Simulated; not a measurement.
# Simulated STM of Al(110)-(1x3) missing row, part 2 of 3

What would an STM show on Al(110)-(1x3) missing row at several biases?

Plane-wave DFT, PBE, built-in PAW (the session's first sound run).

So far, work function, upper face (eV): step 2 (relaxing the slab) 3.96.

**3. Band densities for the images**

This step: plane-wave DFT, PBE, built-in PAW; Tersoff-Hamann images.

In the Tersoff-Hamann model the current follows the density of the states between the Fermi level and the bias, at the tip's place. That density is a faint tail, so the mesh is dense, empty bands are added and converged tightly, and narrow windows give the spectrum.

The input, input.yaml:

```yaml
crystal:
  lattice:
    - [12.15, 0.0, 0.0]
    - [0.0, 2.8637824638, 0.0]
    - [0.0, 0.0, 22.7275649276]
  atoms:
    - { symbol: Al, position: [1.7e-09, 0.0, 0.3739951916] }
    - { symbol: Al, position: [0.3333333317, 0.0, 0.3739951916] }
    - { symbol: Al, position: [0.6666666667, 0.0, 0.3739951916] }
    - { symbol: Al, position: [0.1666666667, 0.5, 0.4369975958] }
    - { symbol: Al, position: [0.5000000017, 0.5, 0.4369975958] }
    - { symbol: Al, position: [0.8333333317, 0.5, 0.4369975958] }
    - { symbol: Al, position: [0.0005587704, 0.0, 0.4976548439] }
    - { symbol: Al, position: [0.3327745629, 0.0, 0.4976548439] }
    - { symbol: Al, position: [0.6666666667, 0.0, 0.5029292741] }
    - { symbol: Al, position: [0.1666666667, 0.5, 0.5617715986] }
    - { symbol: Al, position: [0.5028526401, 0.5, 0.5605648916] }
    - { symbol: Al, position: [0.8304806933, 0.5, 0.5605648916] }
    - { symbol: Al, position: [-0.00198052, 0.0, 0.6196785535] }
    - { symbol: Al, position: [0.3353138534, 0.0, 0.6196785535] }
kpoints:
  mp_grid: { grid: [6, 20, 1] }
hamiltonian:
  xc: pbe
scf:
  occupations: { method: fermi_dirac, width: 0.05 }
  convergence: { dr2_threshold: 1.0e-09 }
  n_extra_bands: 28
efield:
  axis: 3
  dipole_correction: true
  ramp_position: 0.97
  ramp_width: 0.06
output:
  band_densities:
    - { e_range: [-0.3, 0] }
    - { e_range: [-1.0, 0] }
    - { e_range: [-2.0, 0] }
    - { e_range: [0, 0.3] }
    - { e_range: [0, 1.0] }
    - { e_range: [0, 2.0] }
    - { e_range: [-2.0, -1.8] }
    - { e_range: [-1.8, -1.6] }
    - { e_range: [-1.6, -1.4] }
    - { e_range: [-1.4, -1.2] }
    - { e_range: [-1.2, -1.0] }
    - { e_range: [-1.0, -0.8] }
    - { e_range: [-0.8, -0.6] }
    - { e_range: [-0.6, -0.4] }
    - { e_range: [-0.4, -0.2] }
    - { e_range: [-0.2, 0.0] }
    - { e_range: [0.0, 0.2] }
    - { e_range: [0.2, 0.4] }
    - { e_range: [0.4, 0.6] }
    - { e_range: [0.6, 0.8] }
    - { e_range: [0.8, 1.0] }
    - { e_range: [1.0, 1.2] }
    - { e_range: [1.2, 1.4] }
    - { e_range: [1.4, 1.6] }
    - { e_range: [1.6, 1.8] }
    - { e_range: [1.8, 2.0] }
  band_residual_tolerance: 0.0001
  dos: { projected: true, e_range: [-5, 4] }
  write_potential: true
  write_density: true
  volumetric_format: npy
```

Command:

```bash
> dft run input.yaml --threads 2 --pin off --max-ram 3072MiB --backend cpu --events-out ev --progress --plain --runs-dir out
```

Numbers of over 12 decimals in the logs are rounded to 6 here.

Output:

```text
[...]
Crystal: 14 atoms, lattice volume = 790.805 Å³
Basis set: ecut = 420 eV, 15467 PW (Γ)
Bands: 49, of which v1, the nominal top of the filled ones, is band 21 counted from 1 (20 counted from 0)
Symmetry: 4 space group operations
[...]
k-points: 44 of 120
[...]
SCF iter   1: F=—  HF=-7520.866993 eV  |F-HF|=—  |Δ(HF+E_count)|=         —  Δρ=1.20e-3  dr2=4.81e-2  ethr=1.77e-3  p=-0.001 e·Å  D=-2.66e-4 V/Å  ΔV_dip=0.01 eV  dr2_dipole=7.07e-3  V_vac-E_F(+/−)=3.99/3.99 eV  ⟨swp⟩=8.3  Hψ=12226  notcnv=0  defer=480
[...]
SCF iter   8: F=-7520.865755 eV  HF=-7520.865755 eV  |F-HF|=4.16e-10  |Δ(HF+E_count)|=   7.75e-9  Δρ=8.41e-8  dr2=1.20e-10  ethr=2.38e-12  p=0.010 e·Å  D=2.35e-3 V/Å  ΔV_dip=-0.05 eV  dr2_dipole=1.11e-12  V_vac-E_F(+/−)=3.97/4.02 eV  ⟨swp⟩=36.0  Hψ=20544  notcnv=0
SCF 1 converged in 8 iterations: F = -7520.865755 eV  dr2 = 1.20e-10
[...]
SCF converged after 8 iterations
Free energy (F): -7520.865755 eV
[...]
Internal energy: -7520.820548 eV  (E = F + TS)
E sigma→0 (E₀):  -7520.843152 eV
Entropy (-TS):   -0.045207 eV (-3.229 meV/atom)
Fermi energy:    -0.436666 eV
Dipole field:    D = 0.002348 V/Å  (p = 0.010260 e·Å, saw-weighted, corrected)
Work function:   Φ+ = 3.9672 eV   Φ− = 4.0205 eV
[...]
--- Band table (eV; the first three rows and the last of 44) ---
  k-point 0: bands = [... 17 lower, -2.2539, -1.4773, -1.0906, -0.6906, -0.1654, 0.0706, 0.5012, 0.7507, ... 24 higher]
  k-point 1: bands = [... 17 lower, -2.2121, -1.4359, -1.0486, -0.6493, -0.1241, 0.1103, 0.5424, 0.7925, ... 24 higher]
  k-point 2: bands = [... 17 lower, -2.0867, -1.3138, -0.9230, -0.5256, -0.0019, 0.2272, 0.6651, 0.9168, ... 24 higher]
  k-point 43: bands = [... 17 lower, -1.6070, -1.5757, -0.9397, -0.5470, -0.5222, -0.4979, -0.4491, 0.0999, ... 24 higher]
--- Band densities, each state counted as filled ---
  window                                       electrons  max residual (eV)  cut levels
  e_range: [-0.3, 0]                            1.616667             8.9e-6           0
  e_range: [-1, 0]                              6.266667             8.9e-6           0
  e_range: [-2, 0]                             11.900000             8.9e-6           0
  e_range: [0, 0.3]                             1.683333             4.5e-5           0
  e_range: [0, 1]                               7.250000             4.9e-5           0
  e_range: [0, 2]                              14.800000             4.9e-5           0
  e_range: [-2, -1.8]                           1.266667             4.4e-6           0
  e_range: [-1.8, -1.6]                         1.216667             4.3e-6           0
  e_range: [-1.6, -1.4]                         1.333333             4.2e-6           0
  e_range: [-1.4, -1.2]                         0.900000             4.9e-6           0
  e_range: [-1.2, -1]                           0.916667             4.7e-6           0
  e_range: [-1, -0.8]                           1.200000             4.1e-6           0
  e_range: [-0.8, -0.6]                         1.666667             5.5e-6           0
  e_range: [-0.6, -0.4]                         1.200000             5.0e-6           0
  e_range: [-0.4, -0.2]                         1.066667             5.6e-6           0
  e_range: [-0.2, 0]                            1.133333             8.9e-6           0
  e_range: [0, 0.2]                             1.116667             4.5e-5           0
  e_range: [0.2, 0.4]                           1.200000             4.7e-5           0
  e_range: [0.4, 0.6]                           1.783333             4.9e-5           0
  e_range: [0.6, 0.8]                           1.433333             2.9e-5           0
  e_range: [0.8, 1]                             1.716667             3.0e-5           0
  e_range: [1, 1.2]                             1.800000             3.4e-5           0
  e_range: [1.2, 1.4]                           0.916667             2.7e-5           0
  e_range: [1.4, 1.6]                           1.833333             3.4e-5           0
  e_range: [1.6, 1.8]                           1.466667             3.5e-5           0
  e_range: [1.8, 2]                             1.533333             3.5e-5           0
```

Wall time 1.9 min (2 threads of Arm Neoverse V2, shared host); peak memory 2.1 GiB.

Numbers from this step:

| Quantity | Value |
| --- | --- |
| energy at zero smearing | -7520.8432 eV |
| work function, upper face | 3.967 eV |
| work function, lower face | 4.021 eV |
| dipole along the normal | 0.01026 e·Å |
| decay constant at -0.3 V | 1.113 Å⁻¹ |
| decay constant at -1 V | 1.112 Å⁻¹ |
| decay constant at -2 V | 1.152 Å⁻¹ |
| decay constant at +0.3 V | 1.143 Å⁻¹ |
| decay constant at +1 V | 1.002 Å⁻¹ |
| decay constant at +2 V | 0.9680 Å⁻¹ |
| step between the vacuum levels | -0.05336 eV |

Tip height over the top atom over a1 and a2. Constant current at the density 3.447e-05 e/Å^3, sample bias +0.3 V.

Ten even steps from '0' (1.59 Å) to '9' (3.38 Å):
```
999999999999987643100013467899
999999999999987643100013467899
999999999999887543100013457889
999998999999876543100013456789
999988899999876543100013456789
999888889998876543110113456788
888888888888776542110112456778
888888888888765432210122345678
888888888887765432210122345677
888888888887765432210122345677
888888888887765432210122345677
888888888888765432210122345678
888888888888776542110112456778
999888889998876543110113456788
999988899999876543100013456789
999998999999876543100013456789
999999999999887543100013457889
999999999999987643100013467899
999999999999987643100013467899
999999999999987643100013467899
```
Columns: a1 from 0 to 0.967; rows upwards: a2 from 0 to 0.95.

Tip height over the top atom over a1 and a2. Constant current at the density 5.434e-04 e/Å^3, sample bias +1 V.

Ten even steps from '0' (1.79 Å) to '9' (3.34 Å):
```
999877789999997643100013467999
999877789999987643100013467899
998877788999987642100012467899
998877788999987642100012467899
998876788999987642100012467899
998776778999987642100012467899
998776778999987642100012467899
998766678999987642100012467899
998766678999987642100012467899
998766678999987642100012467899
998766678999987642100012467899
998766678999987642100012467899
998776778999987642100012467899
998776778999987642100012467899
998876788999987642100012467899
998877788999987642100012467899
998877788999987642100012467899
999877789999987643100013467899
999877789999997643100013467999
999877789999997643100013467999
```
Columns: a1 from 0 to 0.967; rows upwards: a2 from 0 to 0.95.

Tip height over the top atom over a1 and a2. Constant current at the density 1.083e-03 e/Å^3, sample bias +2 V.

Ten even steps from '0' (1.79 Å) to '9' (3.36 Å):
```
999877789999987643100013467899
999877789999987643100013467899
999877789999987643100013467899
999877789999987643100013467899
998876788999987643100013467899
998776778999987643100013467899
998776778999887643100013467889
998776778999887543100013457889
998766678999887543100013457889
998766678999887543100013457889
998766678999887543100013457889
998776778999887543100013457889
998776778999887643100013467889
998776778999987643100013467899
998876788999987643100013467899
999877789999987643100013467899
999877789999987643100013467899
999877789999987643100013467899
999877789999987643100013467899
999877789999987643100013467899
```
Columns: a1 from 0 to 0.967; rows upwards: a2 from 0 to 0.95.

Tip height over the top atom over a1 and a2. Constant current at the density 3.315e-06 e/Å^3, sample bias -2 V.

Values in Å, 12 rows by 16 columns, each cell a mean:
```
5.24 5.24 5.21 5.21 5.24 5.24 5.14 4.93 4.55 4.04 3.62 3.66 4.11 4.61 4.96 5.16
5.24 5.24 5.20 5.21 5.24 5.23 5.14 4.93 4.55 4.03 3.62 3.66 4.11 4.61 4.96 5.16
5.24 5.23 5.20 5.21 5.24 5.23 5.14 4.93 4.55 4.03 3.62 3.66 4.11 4.61 4.95 5.16
5.24 5.23 5.20 5.20 5.24 5.23 5.14 4.92 4.54 4.03 3.62 3.66 4.10 4.60 4.95 5.15
5.24 5.23 5.20 5.20 5.23 5.23 5.13 4.92 4.54 4.02 3.62 3.66 4.10 4.60 4.95 5.15
5.24 5.23 5.20 5.20 5.23 5.23 5.13 4.92 4.54 4.02 3.62 3.66 4.10 4.60 4.95 5.15
5.24 5.23 5.20 5.20 5.23 5.23 5.13 4.92 4.54 4.02 3.62 3.66 4.10 4.60 4.95 5.15
5.24 5.23 5.20 5.20 5.23 5.23 5.14 4.92 4.54 4.03 3.62 3.66 4.10 4.60 4.95 5.15
5.24 5.23 5.20 5.21 5.24 5.23 5.14 4.92 4.55 4.03 3.62 3.66 4.11 4.60 4.95 5.15
5.24 5.24 5.20 5.21 5.24 5.23 5.14 4.93 4.55 4.03 3.62 3.66 4.11 4.61 4.96 5.16
5.24 5.24 5.21 5.21 5.24 5.24 5.14 4.93 4.55 4.04 3.62 3.66 4.11 4.61 4.96 5.16
5.24 5.24 5.21 5.21 5.24 5.24 5.14 4.93 4.55 4.04 3.62 3.66 4.12 4.61 4.96 5.16
```
Columns: a1 from 0 to 0.967; rows upwards: a2 from 0 to 0.95.

Density over a1 and a2. Constant height 5 Å over the top atom, sample bias +2 V.

Values in units of 1e-5 e/Å³, 12 rows by 16 columns, each cell a mean:
```
3.4 2.9 2.5 2.5 3.0 3.4 3.3 2.6 1.7 1.1 0.8 0.8 1.2 1.8 2.7 3.3
3.4 2.9 2.4 2.5 3.0 3.4 3.2 2.6 1.7 1.1 0.8 0.8 1.2 1.8 2.6 3.3
3.3 2.9 2.4 2.5 2.9 3.3 3.2 2.5 1.7 1.1 0.8 0.8 1.2 1.8 2.6 3.3
3.3 2.8 2.4 2.5 2.9 3.3 3.2 2.5 1.7 1.1 0.8 0.8 1.1 1.8 2.6 3.2
3.3 2.8 2.4 2.4 2.9 3.3 3.1 2.5 1.7 1.1 0.8 0.8 1.1 1.8 2.6 3.2
3.2 2.8 2.4 2.4 2.9 3.3 3.1 2.5 1.7 1.1 0.8 0.8 1.1 1.8 2.6 3.2
3.3 2.8 2.4 2.4 2.9 3.3 3.1 2.5 1.7 1.1 0.8 0.8 1.1 1.8 2.6 3.2
3.3 2.8 2.4 2.4 2.9 3.3 3.2 2.5 1.7 1.1 0.8 0.8 1.1 1.8 2.6 3.2
3.3 2.9 2.4 2.5 2.9 3.3 3.2 2.5 1.7 1.1 0.8 0.8 1.2 1.8 2.6 3.2
3.3 2.9 2.4 2.5 3.0 3.4 3.2 2.5 1.7 1.1 0.8 0.8 1.2 1.8 2.6 3.3
3.4 2.9 2.5 2.5 3.0 3.4 3.2 2.6 1.7 1.1 0.8 0.8 1.2 1.8 2.6 3.3
3.4 2.9 2.5 2.5 3.0 3.4 3.3 2.6 1.7 1.1 0.8 0.8 1.2 1.8 2.7 3.3
```
Columns: a1 from 0 to 0.967; rows upwards: a2 from 0 to 0.95.

Local density of states 4 A over the top atom against energy, zero at the Fermi level; values in e/(Å³ eV):

| energy (eV) | mean over the cell | over Al (atom 13) |
| --- | --- | --- |
| -1.90 | 7.8e-6 | 1.5e-5 |
| -1.70 | 6.8e-6 | 1.4e-5 |
| -1.50 | 6.0e-6 | 1.2e-5 |
| -1.30 | 4.8e-6 | 1.0e-5 |
| -1.10 | 5.1e-6 | 1.2e-5 |
| -0.90 | 7.4e-6 | 1.7e-5 |
| -0.70 | 4.9e-5 | 9.8e-5 |
| -0.50 | 2.8e-5 | 5.6e-5 |
| -0.30 | 3.1e-5 | 5.8e-5 |
| -0.10 | 2.2e-5 | 4.4e-5 |
| 0.10 | 5.5e-6 | 1.4e-5 |
| 0.30 | 3.5e-5 | 5.7e-5 |
| 0.50 | 1.1e-4 | 2.0e-4 |
| 0.70 | 9.1e-5 | 1.6e-4 |
| 0.90 | 1.4e-4 | 2.3e-4 |
| 1.10 | 8.6e-5 | 1.5e-4 |
| 1.30 | 4.9e-5 | 8.3e-5 |
| 1.50 | 1.1e-4 | 1.8e-4 |
| 1.70 | 9.1e-5 | 1.7e-4 |
| 1.90 | 8.6e-5 | 1.6e-4 |

States from 0 to 0.3 eV. Table of planar mean of the window's density by height over the top atom:

| height over the top atom (Å) | planar mean of the window's density (e/Å³) |
| --- | --- |
| 1.50 | 0.00105 |
| 1.75 | 6.2e-4 |
| 2.00 | 3.5e-4 |
| 2.25 | 2.0e-4 |
| 2.50 | 1.1e-4 |
| 2.75 | 6.2e-5 |
| 3.00 | 3.4e-5 |
| 3.25 | 1.9e-5 |
| 3.50 | 1.1e-5 |
| 3.75 | 6.1e-6 |
| 4.00 | 3.4e-6 |
| 4.25 | 1.9e-6 |
| 4.50 | 1.1e-6 |
| 4.75 | 6.3e-7 |
| 5.00 | 3.6e-7 |
| 5.25 | 2.1e-7 |
| 5.50 | 1.2e-7 |
| 5.75 | 6.8e-8 |
| 6.00 | 4.0e-8 |
| 6.25 | 2.3e-8 |
| 6.50 | 1.4e-8 |
| 6.75 | 8.1e-9 |
| 7.00 | 4.8e-9 |

Projected DOS per atom over height of the atomic layer and energy from the Fermi level. Layers: Al3 Al3 Al3 Al3 Al2 from below.

Ten even steps from '_' (0.260 states/eV) to '@' (0.740 states/eV), each cell a mean:
```
**======##
##--++==##
##====++**
++----++==
**----==++
##======##
**::::==++
@@--====@@
%%----==@@
--..__::--
==::..--==
##::::==**
::______..
==::--::==
==..::::==
##======##
::::..::--
--::..::==
....__..__
__..______
__......__
__________
```
Columns: height of the atomic layer (Å) from 8.5 to 14.1; rows upwards: energy from the Fermi level (eV) from -4.97 to 3.92.

Band density in the ca plane at fractional y = 0.000, with atoms of Al within 0.2 Å of it.

Values in units of 1e-3 Å⁻³, 13 rows by 16 columns, each cell a mean:
```
0.0 0.0 0.1 1.2 7.1 6.2 8.0 7.0 4.4 6.8 6.1 6.3 6.1 0.9 0.1 0.0
0.0 0.0 0.1 0.5 2.3 5.1 6.1 5.8 6.0 4.7 5.2 4.0 1.6 0.3 0.0 0.0
0.0 0.0 0.0 0.4 1.7 4.2 5.5 5.9 6.0 7.3 5.7 1.6 0.3 0.1 0.0 0.0
0.0 0.0 0.1 0.8 4.8 5.8 6.8 6.7 5.8 9.1 3.8 0.7 0.1 0.0 0.0 0.0
0.0 0.0 0.1 0.9 5.8 3.6 6.0 7.1 3.4 8.0 2.8 0.5 0.1 0.0 0.0 0.0
0.0 0.0 0.1 0.5 2.9 6.0 6.5 6.1 7.0 8.9 5.2 1.2 0.2 0.0 0.0 0.0
0.0 0.0 0.1 0.3 1.5 3.6 5.2 5.8 5.6 5.2 5.2 2.4 0.7 0.1 0.0 0.0
0.0 0.0 0.1 0.8 4.7 7.3 7.7 6.3 6.2 5.8 6.1 6.5 3.9 0.6 0.1 0.0
0.0 0.0 0.1 1.5 8.8 3.6 6.8 7.2 2.1 6.8 5.3 4.7 7.6 1.0 0.1 0.0
0.0 0.0 0.1 1.1 6.0 7.6 6.7 5.7 4.8 5.6 7.4 6.9 4.2 0.7 0.1 0.0
0.0 0.0 0.1 0.5 1.9 4.1 5.9 4.9 5.3 6.1 7.0 3.2 1.2 0.3 0.0 0.0
0.0 0.0 0.1 0.7 3.5 6.4 6.4 5.1 5.4 5.7 7.4 5.3 2.3 0.4 0.1 0.0
0.0 0.0 0.1 1.4 8.5 5.1 6.5 6.7 2.7 6.1 6.1 5.7 6.8 1.0 0.1 0.0
```
Columns run along c (16.0 Å, from fractional 0.14 to 0.84 of the cell), rows up along a (12.2 Å). Atoms in or near the plane, at fractional coordinates: Al at (0.37, 0.00), Al at (0.37, 0.33), Al at (0.37, 0.67), Al at (0.50, 0.00), Al at (0.50, 0.33), Al at (0.50, 0.67), Al at (0.62, 0.00), Al at (0.62, 0.34).

Band density in the ca plane at fractional y = 0.000, with atoms of Al within 0.2 Å of it.

Ten steps, logarithmic in the rise over the least value, from '0' (0.00 × 1e-2 Å⁻³) to '9' (4.51 × 1e-2 Å⁻³), each cell a mean:
```
00000012356899877899986678888777998754210000
00000001245789989988888888888888987643210000
00000001234567788888888887788887765432100000
00000001123456678888888877888876543221000000
00000001123456778888888888898876432100000000
00000001234678888888888889988765421000000000
00000001346789988988888889987654321000000000
00000012346899767888887678876543210000000000
00000011346899877888887678887653210000000000
00000001245789989988888899988764321000000000
00000001234567888888888888998875421100000000
00000001123456678888888878888876532210000000
00000001123456778888888877788877654321000000
00000001235678888888888888788888876542100000
00000011346789888998888788888888998653210000
00000012356899767899986578998766999754210000
00000012356899877899986678998877998754210000
00000011345789999988888888889988987643210000
00000001234677888888888888888887766432110000
00000001223456778888778888888877654332100000
00000001234566778888778888888887655432100000
00000001235678899988888888888888876543110000
00000012346799988998888888889888998653210000
00000012356899767899986578998767999754210000
```
Columns run along c (16.0 Å, from fractional 0.14 to 0.84 of the cell), rows up along a (12.2 Å). Atoms in or near the plane, at fractional coordinates: Al at (0.37, 0.00), Al at (0.37, 0.33), Al at (0.37, 0.67), Al at (0.50, 0.00), Al at (0.50, 0.33), Al at (0.50, 0.67), Al at (0.62, 0.00), Al at (0.62, 0.34).

Band density in the ca plane at fractional y = 0.000, with atoms of Al within 0.2 Å of it.

Ten steps, logarithmic in the rise over the least value, from '0' (0.000 Å⁻³) to '9' (0.069 Å⁻³), each cell a mean:
```
00000011346899878999997789999877998753210000
00000001245789999999999899999999987643110000
00000001234567889999888888889988775432100000
00000000123456778898888888899887654321000000
00000001123566788999888888999876532110000000
00000001235678999999988999998875431100000000
00000001346799999999998899987754321000000000
00000012356899877899997679987653211000000000
00000012356899878999998789987654211000000000
00000001245789999999999999998765321000000000
00000001234577889999888899999876432100000000
00000000123456778998888888999886543210000000
00000001123456788998888888899987654321000000
00000001234678899999999888899998876542100000
00000001246799989999998899999988998653210000
00000012356899767999996689999767999753210000
00000011346899877999997789999878998753210000
00000001245789999999999999999999987643210000
00000001234577889998888888899988776432100000
00000001123456788888888888889887654321100000
00000001123566788888888888899887665432100000
00000001235678999999999999999999876542100000
00000001346799989999998899999999998653210000
00000012356899867999996689999877999753210000
```
Columns run along c (16.0 Å, from fractional 0.14 to 0.84 of the cell), rows up along a (12.2 Å). Atoms in or near the plane, at fractional coordinates: Al at (0.37, 0.00), Al at (0.37, 0.33), Al at (0.37, 0.67), Al at (0.50, 0.00), Al at (0.50, 0.33), Al at (0.50, 0.67), Al at (0.62, 0.00), Al at (0.62, 0.34).

By hand: a state at energy E under a flat barrier decays with κ = 0.512 √(barrier in eV) Å⁻¹. For the window at +0.3 V the mean barrier is 3.97 − (+0.15) = 3.82 eV, so κ = 1.00 Å⁻¹ for states at the zone centre; the fit gives 1.14 Å⁻¹. It is larger, as for states with momentum along the surface, which decay faster.

Over the biases and setpoints the corrugation runs from 0.85 to 2.0 Å.

[end of part 2 of 3]

[Logs are printed without paths, hosts, clocks, repeated set-up lines and the standing remarks that a program may print on its own settings, such as how far it seeks lower states.]

[Hosts, paths, dates, database ids (printed as entryN), source tags and the programs' standing remarks are cut or masked in the printed files.]
